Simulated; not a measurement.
# V_N-V_Al in AlN (F-43m), charge −2, part 2 of 2

One charge state (−2) of a complex in AlN (F-43m), run in a cell of 54 host atoms with 1 N and 1 Al taken out.

Plane-wave PAW DFT, r2SCAN, HSE06 and PBE0; relaxation and single points of a defect supercell at fixed charge in a uniform background.

So far: The starting structure; Relaxation, r2SCAN.

### 3. Geometry, HSE06

Level of this step: plane-wave PAW DFT, HSE06; relaxation of all atoms of a supercell at fixed charge in a uniform background; PAW set soft_1.

A change of functional changes the forces, most of all where a carrier localises, so the structure is relaxed again under HSE06.

qm2.hrelax/input.yaml reads:

```yaml
crystal:
  checkpoint: "../qm2.relax.run"
  host: checkpoint
total_charge: -2
basis:
  ecutwfc: 420
  xc_grid: 2
hamiltonian:
  xc: hse06
  pseudopotentials: { kind: paw, paw: { folder: soft_1 } }
kpoints:
  mp_grid: { grid: [1, 1, 1], shift: [0.25, 0.25, 0.25] }
scf:
  occupations: { method: fixed }
  max_iter: 100
output:
  forces: true
  charged_corrections:
    epsilon: 4.64
    static_epsilon: 8.51
    defect_position: [0.375, 0.375, 0.541667]
relax:
  f_tol: 0.03
  max_steps: 40
  escape_saddle: false
checkpoint:
  write: "../qm2.hrelax.run"
  compress: false
  write_wavefunctions: true
  write_every: 100000
```

Command:

```bash
$ dft run input.yaml --threads 8 --pin off --max-ram 18841MiB --backend cpu --events-out ev --progress --plain --runs-dir out
```

Numbers of over 12 decimals in the logs are rounded to 6 here.

The log of the run:

```text
[...]
Warning: kpoints.mp_grid.shift: disabling space-group detection — at a shift other than 0 and half a step a hybrid functional's run that is held to the crystal's symmetry can end above its lowest state, and by default nothing tells of it, so the full k-mesh [...]
crystal.checkpoint: the structure is that of <dir>, a `relax` run, at its step 7: its result, under r2scan at a charge of -2 e; 52 atoms read, 0 with a starting moment; this deck's functional is hse06; no density is read with it (checkpoint.read); [...]
exact exchange: scf.exx.singularity resolves to wigner_seitz, which cuts the screened interaction at the faces of the exchange supercell's Wigner-Seitz cell, so that each pair interacts once, at the shortest of its separations (the periodic images that this [...]
[...]
davidson cushion auto → on  (no smearing: the cushion is to keep the highest requested band from converging to the state above it; pin scf.eigensolver.cushion to override)
Crystal: 52 atoms, lattice volume = 563.102 Å³
Basis set: ecut = 420 eV, 10969 PW (Γ), exchange–correlation on 128×128×128 points (8 copies of the dense FFT grid, shifted against one another)
Bands: 157, of which v1, the nominal top of the filled ones, is band 105 counted from 1 (104 counted from 0)
Symmetry: 1 space group operations
k-points: 1
[...]
SCF iter   1: F=—  HF=-24037.539417 eV  |F-HF|=—  |Δ(HF+E_count)|=         —  Δρ=1.28e-1  dr2=1.15e2  ethr=1.00e-1  ⟨swp⟩=6.0  Hψ=622  notcnv=0
[...]
SCF iter  12: F=-24004.125387 eV  HF=-24004.125387 eV  |F-HF|=6.40e-10  |Δ(HF+E_count)|=   2.56e-8  Δρ=1.95e-6  dr2=2.12e-8  ethr=7.96e-11  ⟨swp⟩=4.0  Hψ=402  notcnv=0
SCF 1 converged in 12 iterations: F = -24004.125387 eV  dr2 = 2.12e-8
[...]
Exchange kernel: α = 0.2500, screened, ω = 0.2079 Å⁻¹, Wigner–Seitz truncation, v(0) = 812.2802 eV·Å³, q-mesh 1×1×1, nearest image of the exchange supercell L = 9.27 Å, pair-density grid 40×40×40, without the augmentation charges, whose exchange is taken in [...]
Frozen-core exchange: fock
[...]
SCF iter   7: F=-24016.037107 eV  HF=-24016.037111 eV  |F-HF|=4.33e-6  |Δ(HF+E_count)|=   1.46e-4  Δρ=3.03e-5  dr2=1.26e-5  ethr=3.36e-8  ⟨swp⟩=5.0  Hψ=550  notcnv=0
SCF 2 stopped early in 7 iterations: F = -24016.037107 eV  dr2 = 1.26e-5
  Residual-converged pass: ⟨swp⟩=3.0  Hψ=399  notcnv=0  max |occ|·‖R‖ = 4.8e-6 eV (tolerance 6.7e-6 eV)  dr2=1.27e-5  dr2_onsite=9.32e-7  max |Δocc| = 0.0e0
hybrid outer 1: dexx = +7.811e-2 eV, tail = 4.27e-5 eV
SCF iter   1: F=—  HF=-24016.036790 eV  |F-HF|=—  |Δ(HF+E_count)|=         —  Δρ=2.91e-5  dr2=5.13e-6  ethr=1.02e-7  ⟨swp⟩=5.0  Hψ=395  notcnv=0
[...]
SCF iter   4: F=-24016.036790 eV  HF=-24016.036790 eV  |F-HF|=1.09e-8  |Δ(HF+E_count)|=   6.45e-8  Δρ=1.47e-6  dr2=1.36e-8  ethr=7.89e-11  ⟨swp⟩=4.0  Hψ=474  notcnv=0
SCF 3 converged in 4 iterations: F = -24016.036790 eV  dr2 = 1.36e-8
[...]
hybrid outer 2: dexx = +6.169e-7 eV, tail = 3.11e-8 eV, Δε = 9.24e-4 eV (about 2.98e-5 eV left of the loop's levels), ΔF = 1.85e-3 eV/Å (tail 2.69e-4)
relax step   1: F+E_penalty+E_count = -24016.03678994 eV  Δ(F+E_penalty+E_count) = +0.000e0 eV  max|allowed force component| = 4.355e-2 eV/Å  Δτ_max = 0.0000 Å  (23 SCF iters, accepted)
[...]
SCF iter   7: F=-24016.037373 eV  HF=-24016.037373 eV  |F-HF|=2.27e-8  |Δ(HF+E_count)|=   2.51e-7  Δρ=2.90e-6  dr2=7.10e-8  ethr=1.76e-11  ⟨swp⟩=3.0  Hψ=780  notcnv=0
SCF 4 converged in 7 iterations: F = -24016.037373 eV  dr2 = 7.10e-8
[...]
hybrid outer 1: dexx = +5.024e-4 eV, tail = 2.45e-7 eV
SCF iter   1: F=—  HF=-24016.037367 eV  |F-HF|=—  |Δ(HF+E_count)|=         —  Δρ=3.65e-6  dr2=6.30e-8  ethr=5.84e-10  ⟨swp⟩=6.0  Hψ=381  notcnv=0
SCF iter   2: F=-24016.037367 eV  HF=-24016.037367 eV  |F-HF|=3.88e-9  |Δ(HF+E_count)|=   1.67e-8  Δρ=1.47e-6  dr2=7.41e-9  ethr=2.97e-11  ⟨swp⟩=4.0  Hψ=430  notcnv=0
SCF 5 converged in 2 iterations: F = -24016.037367 eV  dr2 = 7.41e-9
[...]
relax step   2: F+E_penalty+E_count = -24016.03736745 eV  Δ(F+E_penalty+E_count) = -5.775e-4 eV  max|allowed force component| = 2.002e-2 eV/Å  Δτ_max = 0.0037 Å  (9 SCF iters, accepted)
hybrid SCF converged: 2 outer / 9 inner (+0 warm-up), last move |dexx| = 3.83e-9 eV, tail = 1.57e-8 eV
Stability not checked: this state was not tested for a lower state beside it, because the functional holds exact exchange (a hybrid, or Hartree-Fock), whose exchange loop this test does not read (fock_operator; see scf.lower_state_search)
Free energy (F): -24016.037367 eV
[...]
Internal energy: -24016.037367 eV  (E = F + TS)
E sigma→0 (E₀):  -24016.037367 eV
Fermi energy:    7.194998 eV
[...]
--- Forces (eV/Å), atoms counted from 1 ---
  atom   1  Al    -0.00217519    -0.00221010     0.00226672
  atom   2  N      0.00044951     0.00155620    -0.00607693
  [... 8 atoms left out ...]
  atom  11  Al     0.01733496     0.00141408    -0.00055913
  atom  12  N      0.00619043    -0.00832145    -0.00162293
  [... 4 atoms left out ...]
  atom  17  Al    -0.00420265     0.00096694    -0.02002465
  [... 5 atoms left out ...]
  atom  23  Al     0.00105835     0.01681029    -0.00118125
  atom  24  N     -0.00654548     0.00454602    -0.00230360
  [... 2 atoms left out ...]
  atom  27  Al    -0.01084784    -0.01263240    -0.00301667
  atom  28  N      0.00673378     0.00611617     0.00446858
  [... 2 atoms left out ...]
  atom  31  Al    -0.00219096    -0.01270838     0.00610444
  [... 7 atoms left out ...]
  atom  39  Al     0.00044421    -0.00306534    -0.01893713
  [... 3 atoms left out ...]
  atom  43  Al    -0.01112779    -0.00379998     0.00709515
  [... 9 atoms left out ...]
  max |Σ_I F_I| component: 1.33e-4 eV/Å
--- Charged-cell corrections in eV (Makov–Payne, q = -2.000 e, ε = 8.510) ---
[...]
E_corr1          = +1.183667  (monopole, q²α_M/2εL)
[...]
--- Band table (eV) ---
[...]
guard bands above this table: 15 of the run's 157 bands. The solve was not asked for them (output.publish_guard_bands: true or output.eigenvalues: true publishes all)
--- Relaxed structure (2 steps of the walk, 2 accepted, 0 SCFs on fresh bases) ---
  F+E_penalty+E_count = -24016.03736745 eV   max|allowed force component| = 2.002e-2 eV/Å
  atoms:
    - { symbol: Al, position: [0.001942, 0.001814, -0.002729] }
    - { symbol: N, position: [0.083890, 0.083761, 0.083639] }
    [... 8 atoms left out ...]
    - { symbol: Al, position: [0.002822, 0.335534, 0.668815] }
    - { symbol: N, position: [0.063107, 0.424839, 0.755691] }
    [... 4 atoms left out ...]
    - { symbol: Al, position: [0.002936, 0.660711, 0.668403] }
    [... 5 atoms left out ...]
    - { symbol: Al, position: [0.335672, 0.002684, 0.668825] }
    - { symbol: N, position: [0.424994, 0.062932, 0.755713] }
    [... 2 atoms left out ...]
    - { symbol: Al, position: [0.336466, 0.336324, 0.334318] }
    - { symbol: N, position: [0.425319, 0.425165, 0.757597] }
    [... 2 atoms left out ...]
    - { symbol: Al, position: [0.336593, 0.661053, 0.333096] }
    [... 7 atoms left out ...]
    - { symbol: Al, position: [0.660848, 0.002798, 0.668404] }
    [... 3 atoms left out ...]
    - { symbol: Al, position: [0.661217, 0.336442, 0.333086] }
    [... 9 atoms left out ...]
```

Run time: 46 s. Hardware: 8 threads of Arm Neoverse V2, shared host; peak memory 1.2 GiB.

Hardly anything moved in the relaxation; the energy changed by under 0.2 meV an atom.

The largest force component ends at 0.0200 eV/Å, within the tolerance of 0.03 eV/Å. The energy fell by 0.00 eV.

The atoms nearest to the centre after the run:

```
atom  distance (Å)
Al27         2.335
Al31         2.348
Al43         2.349
 N12         2.520
 N24         2.522
 N28         2.554
Al11         3.192
Al23         3.193
Al17         3.196
Al39         3.197
Al33         3.201
Al45         3.201
 N10         3.216
 N22         3.217
 N16         3.222
 N38         3.223
```

### 4. Single point on the relaxed structure

Defect states can disperse in a cell of this size, so the energy is taken again at a 2×2×2 shifted mesh, on the relaxed structure. This run also reports how far each state near the gap is spread.

The sampling is now a 2×2×2 shifted mesh.

qm2.hyb/input.yaml reads:

```yaml
crystal:
  checkpoint: "../qm2.hrelax.run"
  host: checkpoint
total_charge: -2
basis:
  ecutwfc: 420
  xc_grid: 2
hamiltonian:
  xc: hse06
  pseudopotentials: { kind: paw, paw: { folder: soft_1 } }
kpoints:
  mp_grid: { grid: [2, 2, 2], shift: [0.5, 0.5, 0.5] }
scf:
  occupations: { method: fixed }
  max_iter: 100
output:
  forces: true
  charged_corrections:
    epsilon: 4.64
    static_epsilon: 8.51
    defect_position: [0.375, 0.375, 0.541667]
  eigenvalues: true
  eigenstates: { localisation: true }
  populations: true
checkpoint:
  read: "../qm2.hrelax.run"
  write: "../qm2.hyb.run"
  compress: false
  write_wavefunctions: false
  write_every: 100000
```

The log of the run:

```text
[...]
Crystal: 52 atoms, lattice volume = 563.102 Å³
Basis set: ecut = 420 eV, 10969 PW (Γ), exchange–correlation on 128×128×128 points (8 copies of the dense FFT grid, shifted against one another)
Bands: 157, of which v1, the nominal top of the filled ones, is band 105 counted from 1 (104 counted from 0)
Symmetry: 1 space group operations
[...]
k-points: 4 of 8 (time reversal used)
[...]
Stability of the state it starts from, as read at its close in the unpolarized treatment: not read, because the functional holds exact exchange (a hybrid, or Hartree-Fock), whose exchange loop this test does not read (fock_operator)
[...]
SCF iter   5: F=-24006.074427 eV  HF=-24006.074430 eV  |F-HF|=3.51e-6  |Δ(HF+E_count)|=   8.95e-4  Δρ=1.12e-4  dr2=5.71e-5  ethr=2.60e-8  ⟨swp⟩=5.8  Hψ=3620  notcnv=0
SCF 1 stopped early in 5 iterations: F = -24006.074427 eV  dr2 = 5.71e-5
[...]
Frozen-core exchange: fock
[...]
[... 3 atoms left out ...]
  atom  43  Al    -0.00450311    -0.09509054     0.03425727
  [... 9 atoms left out ...]
  max |Σ_I F_I| component: 1.33e-4 eV/Å
--- Charged-cell corrections in eV (Makov–Payne, q = -2.000 e, ε = 4.640 of the electrons, 8.510 with the ions) ---
[...]
E_corr1          = +2.170906  (monopole, q²α_M/2εL)
  F Makov-Payne    = n/a  (the rows are of the electrons' constant alone; dft place-levels tells what screens the charge)
[...]
--- Band table (eV) ---
[...]
[... further k-points left out ...]
--- Löwdin populations: 52 sites ---
  site symbol       q [e]
     0     Al      1.9271
     1      N      6.0486
[...]
10     Al      1.9372
    11      N      6.0895
[...]
16     Al      1.9380
[...]
22     Al      1.9371
    23      N      6.0896
[...]
26     Al      2.1545
    27      N      6.0939
  [... 2 atoms left out ...]
    30     Al      2.1564
  [... 7 atoms left out ...]
    38     Al      1.9379
  [... 3 atoms left out ...]
    42     Al      2.1563
  [... 9 atoms left out ...]
  spilling = 0.008530 (of n_electrons = 210.000000)
[key lines of the parts left out:]
Free energy (F): -24017.766643 eV
Fermi energy:    7.220913 eV
```

Run time: 2.3 min. Hardware: 8 threads; peak memory 7.4 GiB; 17 min of CPU time.

Under HSE06 at a 2×2×2 shifted mesh the largest force component on this structure is 0.14 eV/Å, so it isn't at rest in these settings.

States next to the filling edge at the first k-point, on the run's own zero (eigenstates.tsv). The participation number counts the atoms that a state is spread over, of 52; bands count from 0.

```
spin  band  energy (eV)  occupation  participation  largest share on  share
both    99        5.434        2.00           18.0               N28   0.17
both   100        5.520        2.00           11.9               N28   0.22
both   101        5.691        2.00            7.3               N28   0.21
both   102        6.485        2.00           11.0              Al31   0.16
both   103        7.076        2.00            4.3               N28   0.46
both   104        7.205        2.00            3.8               N12   0.36
both   105       10.855        0.00           17.7              Al31   0.12
both   106       11.188        0.00           20.7              Al27   0.13
both   107       11.361        0.00           46.4               Al3   0.03
both   108       11.585        0.00           36.4              Al43   0.07
both   109       11.586        0.00           42.7              Al27   0.05
```

Under HSE06 at the first k-point of a 2×2×2 shifted mesh, the highest filled state is spread over 4 of 52 atoms, and the lowest empty one, 3.65 eV above it, is spread over 18 of 52 atoms.

Löwdin populations of the atoms near the centre, and their excess over far atoms of the same element, which can also hold differences between inequivalent host sites (the log counts sites from 0):

```
atom  distance from the centre (Å)  electrons  excess
Al27                          2.34      2.154   0.226
Al31                          2.35      2.156   0.228
Al43                          2.35      2.156   0.227
 N12                          2.52      6.090   0.041
 N24                          2.52      6.090   0.041
 N28                          2.55      6.094   0.045
Al11                          3.19      1.937   0.008
Al23                          3.19      1.937   0.008
```

### 5. Single point on the relaxed structure, PBE0

PBE0 on the same structure is run to see how far the result rests on the functional.

qm2.hyb2/input.yaml, as its differences from qm2.hyb/input.yaml of step 4:

```diff
@@ -8,3 +8,3 @@
 hamiltonian:
-  xc: hse06
+  xc: pbe0
   pseudopotentials: { kind: paw, paw: { folder: soft_1 } }
@@ -22,7 +22,5 @@
   eigenvalues: true
-  eigenstates: { localisation: true }
-  populations: true
 checkpoint:
   read: "../qm2.hrelax.run"
-  write: "../qm2.hyb.run"
+  write: "../qm2.hyb2.run"
   compress: false
```

The log of the run:

```text
[...]
Warning: checkpoint.read: hamiltonian.xc differs: saved hse06, current pbe0; the SCF iterates under this deck's functional from the saved state
Warning: checkpoint.read: where the exact-exchange loop starts from the saved orbitals it accepts no state on its first cycle, because this run solves another Hamiltonian than the state is shown to have been converged in: a small first step does not show that [...]
[...]
Crystal: 52 atoms, lattice volume = 563.102 Å³
Basis set: ecut = 420 eV, 10969 PW (Γ), exchange–correlation on 128×128×128 points (8 copies of the dense FFT grid, shifted against one another)
Bands: 157, of which v1, the nominal top of the filled ones, is band 105 counted from 1 (104 counted from 0)
Symmetry: 1 space group operations
[...]
k-points: 4 of 8 (time reversal used)
[...]
--- Forces (eV/Å), atoms counted from 1 ---
  atom   1  Al     0.04481052     0.04477675     0.05614729
  atom   2  N     -0.02937894    -0.02827934    -0.08994789
  [... 8 atoms left out ...]
  atom  11  Al     0.10512866     0.07786678     0.03971203
  atom  12  N     -0.09586833    -0.00082688     0.02365022
  [... 4 atoms left out ...]
  atom  17  Al     0.01097897     0.04330032    -0.01593816
  [... 5 atoms left out ...]
  atom  23  Al     0.07751176     0.10462197     0.03907374
  atom  24  N      0.00089905    -0.09754445     0.02304568
  [... 2 atoms left out ...]
  atom  27  Al    -0.02430785    -0.02611748     0.10633076
  atom  28  N     -0.13965092    -0.14026002    -0.10067788
  [... 2 atoms left out ...]
  atom  31  Al    -0.09150251    -0.00884155     0.03589253
  [... 7 atoms left out ...]
  atom  39  Al     0.04277562     0.01211080    -0.01486225
  [... 3 atoms left out ...]
  atom  43  Al    -0.00725931    -0.09310618     0.03689910
  [... 9 atoms left out ...]
  max |Σ_I F_I| component: 6.86e-5 eV/Å
[...]
E_corr1          = +2.170906  (monopole, q²α_M/2εL)
[...]
--- Band table (eV) ---
[...]
[... further k-points left out ...]
[key lines of the parts left out:]
Free energy (F): -24023.875264 eV
Fermi energy:    6.832342 eV
```

Run time: 2.3 min. Hardware: 8 threads; peak memory 7.4 GiB; 17 min of CPU time.

Under PBE0 at a 2×2×2 shifted mesh the largest force component on this structure is 0.14 eV/Å, so it isn't at rest in these settings. Filled and empty levels lie 3.99 eV apart.

### 6. Outcome

| Quantity | Value |
| --- | --- |
| charge | −2 |
| total moment | none, the run has no spin polarisation |
| energy gained in the first finished relaxation of this state as set up | 2.55 eV, from the randomly displaced start |
| largest displacement from the ideal sites (HSE06) | 0.19 Å, counted against the far atoms |
| atoms nearest to the centre (HSE06) | Al 2.34, Al 2.35, Al 2.35, N 2.52, N 2.52, N 2.55 Å |
| highest filled state at the first k-point | spread over 4 of 52 atoms |
| lowest empty state at the first k-point | 3.65 eV above it, spread over 18 of 52 atoms |

What this shows: At charge −2 the cell relaxes by 2.55 eV from its start (a figure that depends in part on that start) in its first finished relaxation; after the last one (HSE06) atoms stand up to 0.19 Å from the ideal sites; at the first k-point the highest filled state is spread over 4 of 52 atoms and the lowest empty one lies 3.65 eV above it. The energy fell by 2.552 eV from the randomly displaced start; against the sites as typed, N28 ends farthest off, by 0.18 Å, once the mean shift is taken out. Under HSE06 at a 2×2×2 shifted mesh the largest force component on this structure is 0.14 eV/Å, so it isn't at rest in these settings. What this leaves open: the structures are those of HSE06; force components of up to 0.14 eV/Å remain in a run at the final settings.

[Logs are printed without paths, hosts, clocks, repeated set-up lines and the standing remarks that a program may print on its own settings, such as how far it seeks lower states.]

[Hosts, paths, dates, database ids (printed as entryN), source tags and the programs' standing remarks are cut or masked in the printed files.]

[A defect's name tells the site on which it was built; relaxed atoms can leave that site.]

[For some hosts the program warned that the k-mesh of the response run may be too coarse for force constants and the static dielectric constant; such warnings are not shown here.]
